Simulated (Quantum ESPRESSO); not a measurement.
# Elastic constants of cubic HfO₂ from biaxial strain, and the stress in a mismatched (001) film

A cubic HfO₂ film grown coherently on a substrate of slightly different lattice constant must take up the misfit as strain. The resulting stress can bend the wafer, crack the film or drive in dislocations. Computed layers strained in the (001) plane give that stress, and also the constants C₁₁ and C₁₂, from which the response to other loads along the cube axes follows. The first attempt at the film stress below contains an error, which is found and corrected further on.

## Two measured slopes, two constants

For strains along the cube axes, Hooke's law for a cubic crystal reads

σ_x = C₁₁ε_x + C₁₂(ε_y + ε_z),

and likewise for the other axes. The third constant, C₄₄, belongs to shear and does not enter.

A (001) layer has the same strain ε∥ along both in-plane axes and is free along its normal. Setting the normal stress to zero gives C₁₁ε⊥ + 2C₁₂ε∥ = 0, so that

D = −ε⊥/ε∥ = 2C₁₂/C₁₁.

Putting this ε⊥ into the in-plane stress gives the biaxial modulus

M = σ∥/ε∥ = C₁₁ + C₁₂ − 2C₁₂²/C₁₁.

The law is linear. The next terms in the stress, from third-order elasticity, go as ε² and have the same sign in tension and compression. They cancel in a slope through the origin taken over equal strains of both signs.

| quantity | symbol | value | unit | origin |
| --- | --- | --- | --- | --- |
| misfit to the substrate | f | 0.5 | % | chosen condition |

Series under biaxial strain in the (001) plane: imposed strain ε, free strain ε′ (along the normal) and mean in-plane stress σ (tension positive), both from their values at ε = 0 (computed: Quantum ESPRESSO 7.5, plane waves, GBRV 1.5 ultrasoft potentials, PBEsol, atoms relaxed at each strain):

| ε (%) | ε′ (%) | σ (GPa) | ε² | ε·ε′ | ε·σ |
| --- | --- | --- | --- | --- | --- |
| −1.0 | 0.386 | −6.838 | 1.00 | −0.386 | 6.838 |
| 1.0 | −0.362 | 6.384 | 1.00 | −0.362 | 6.384 |
| sum |  |  | 2.00 | −0.748 | 13.222 |

In the table ε is ε∥ and ε′ is ε⊥. The slopes are

D = −Σεε′/Σε² = 0.748/2.00 = 0.3740

M = Σεσ/Σε² = 100 × 13.222/2.00 = 661.1 GPa,

where the factor 100 converts strain from per cent. Replacing C₁₂ by DC₁₁/2 in the expression for M gives

C₁₁ = M/(1 + D/2 − D²/2) = 661.1/(1 + 0.3740/2 − 0.3740²/2) = 591.8 GPa

C₁₂ = DC₁₁/2 = 0.3740 × 591.8/2 = 110.7 GPa.

Differentiating the formula for C₁₁ at fixed M shows how an error in D spreads:

∂ln C₁₁/∂ln D = D(D − 0.5)/(1 + D/2 − D²/2) = −0.04712/(1 + 0.3740/2 − 0.3740²/2) = −0.042.

C₁₁ hardly feels D. C₁₂ carries the factor D itself, so one per cent in D changes it by nearly one per cent.

## Predictions for other loads

Under uniaxial stress along [001] the two transverse stresses vanish: C₁₂ε + (C₁₁ + C₁₂)ε′ = 0. Poisson's ratio is therefore

ν = C₁₂/(C₁₁ + C₁₂) = 110.7/(591.8 + 110.7) = 0.158.

The axial stress divided by the axial strain is C₁₁ − 2C₁₂ν, which rearranges to Young's modulus. With

C₁₁ + 2C₁₂ = 591.8 + 2 × 110.7 = 813.2 GPa

it becomes

E = (C₁₁ − C₁₂)(C₁₁ + 2C₁₂)/(C₁₁ + C₁₂) = (591.8 − 110.7) × 813.2/(591.8 + 110.7) = 556.9 GPa.

Equal strain ε on all three axes gives a stress (C₁₁ + 2C₁₂)ε and a relative volume change 3ε, hence

B = (C₁₁ + 2C₁₂)/3 = 813.2/3 = 271.1 GPa.

## The film stress, first attempt

Let the substrate be the larger, so that the film is stretched by f = 0.5 %. The stress sought lies along a cube axis, and so does the strain. The constant joining the two is C₁₁:

σ = C₁₁f = 591.8 × 0.5000/100 = 2.96 GPa.

The strained layers offer a check, since they are loaded in just the way the film is. At 1 % strain the same rule gives 5.918 GPa. The table has 6.384 GPa in tension and 6.838 GPa in compression. Nonlinearity cannot explain the gap, because it puts the two stresses on opposite sides of the linear value, and 5.918 GPa lies below both.

## The fault and its repair

C₁₁ is the modulus for strain along one axis with the other two held fixed. The film is strained along two axes, which adds C₁₂, and relaxes along the third, which takes away 2C₁₂²/C₁₁. The net difference is

M − C₁₁ = C₁₂(1 − D),

which is positive here, so C₁₁ gives too small a stress. The right modulus is M. At 1 % it gives 6.611 GPa, midway between the sizes of the two stresses in the table. This holds by construction, since M was fitted to them; the independent test comes from the separate runs below. For the film,

σ = Mf = 661.1 × 0.5000/100 = 3.31 GPa

|ε⊥| = Df = 0.3740 × 0.5000 = 0.187 %.

The stretched film carries a tension of 3.31 GPa and becomes thinner by 0.187 %. On a smaller substrate both signs reverse. The quadratic term, 3 to 4 % of the stress at 1 % strain, is just under 2 % of it at this misfit; it lowers the tension and raises the compression.

## Test against separate runs

Two further sets of runs apply the other loads directly.

Series under uniaxial stress along [001]: imposed strain ε, free strain ε′ (across the axis) and axial stress σ (tension positive), both from their values at ε = 0 (computed: Quantum ESPRESSO 7.5, plane waves, GBRV 1.5 ultrasoft potentials, PBEsol, atoms relaxed at each strain):

| ε (%) | ε′ (%) | σ (GPa) | ε² | ε·ε′ | ε·σ |
| --- | --- | --- | --- | --- | --- |
| −1.0 | 0.160 | −5.650 | 1.00 | −0.160 | 5.650 |
| 1.0 | −0.154 | 5.486 | 1.00 | −0.154 | 5.486 |
| sum |  |  | 2.00 | −0.314 | 11.136 |

Volume series: pressure either side of rest (computed: Quantum ESPRESSO 7.5, plane waves, GBRV 1.5 ultrasoft potentials, PBEsol, atoms relaxed at each volume):

| V/V₀ | P (GPa) |
| --- | --- |
| 0.980 | 5.707 |
| 1.020 | −5.153 |

The slopes of the uniaxial series are

E = 100 × 11.136/2.00 = 556.8 GPa

ν = 0.314/2.00 = 0.157.

The two volumes give

B = −ΔP/Δ ln V = (5.707 + 5.153)/ln(1.020/0.980) = 271.5 GPa.

| quantity | this estimate | held against | unit | estimate less reference |
| --- | --- | --- | --- | --- |
| Young's modulus along [001] | 556.9 | 556.8 (a) | GPa | +0.10 (+0.0 %) |
| Poisson's ratio | 0.158 | 0.157 (a) | – | +0.0010 (+0.6 %) |
| bulk modulus, against −ΔP/Δ ln V of the two volumes | 271.1 | 271.5 (b) | GPa | −0.40 (−0.1 %) |

(a) Full calculation: Quantum ESPRESSO 7.5, plane waves, GBRV 1.5 ultrasoft potentials, PBEsol, atoms relaxed at each strain, slopes through the origin as in the table.

(b) Full calculation: Quantum ESPRESSO 7.5, plane waves, GBRV 1.5 ultrasoft potentials, PBEsol, atoms relaxed at each volume.

All three agree within the numerical scatter. The free edges were relaxed to a residual stress of about 0.01 GPa. Divided by C₁₁, this is a strain of roughly 0.002 %, which at 1 % imposed strain can shift D by half a per cent and B by a few tenths of a GPa.

The references come from the same level of theory, so the agreement confirms the tensor algebra and the relaxations. It does not test PBEsol, whose elastic constants for oxides may be wrong by several per cent.

## What limits the answer

Among the constants, C₁₂ is the more exposed, through D. The film stress avoids this weakness because M is read directly from the layers. It is proportional to both M and f, and in a real film f is usually the weaker input. It is a small difference between two lattice constants: an error of 0.1 % in one of them changes a misfit of 0.5 %, and with it the stress, by about a fifth.

The substance sets a further limit. Pure HfO₂ is cubic only at very high temperature; near room temperature the cubic form needs dopants or other stabilisation. The undistorted fluorite lattice has a soft oxygen mode leading towards the tetragonal phase. The constants found here describe the undistorted lattice without thermal motion or dopants, and should not be carried over to a film that has transformed. A film of another orientation would in general also need C₄₄, which this series cannot give.

Wall times in the study that this comes from, which may hold more runs than are used here (Quantum ESPRESSO's pw.x, PBEsol, HfO2, cutoff 680.3 eV), on shared hosts:

| run | atoms | k-mesh | hardware | runs | wall time |
| --- | --- | --- | --- | --- | --- |
| cell relaxation | 3 | 10×10×10 | 8 MPI ranks of Arm Neoverse V1 | 2 | 8.5 to 8.6 s each |
| cell relaxation, bands at fixed density and linear response | 6 | 8×8×6 | 8 MPI ranks of Arm Neoverse V1 | 14 | 3.3 to 3.9 min each |
| cell relaxation | 3 | 10×10×10 | 4 MPI ranks of Arm Neoverse V1 | 1 | 15 s |
| relaxation of atoms, bands at fixed density and linear response | 3 | 10×10×10 | 4 MPI ranks of Arm Neoverse V1 | 7 | 54 to 62 s each |
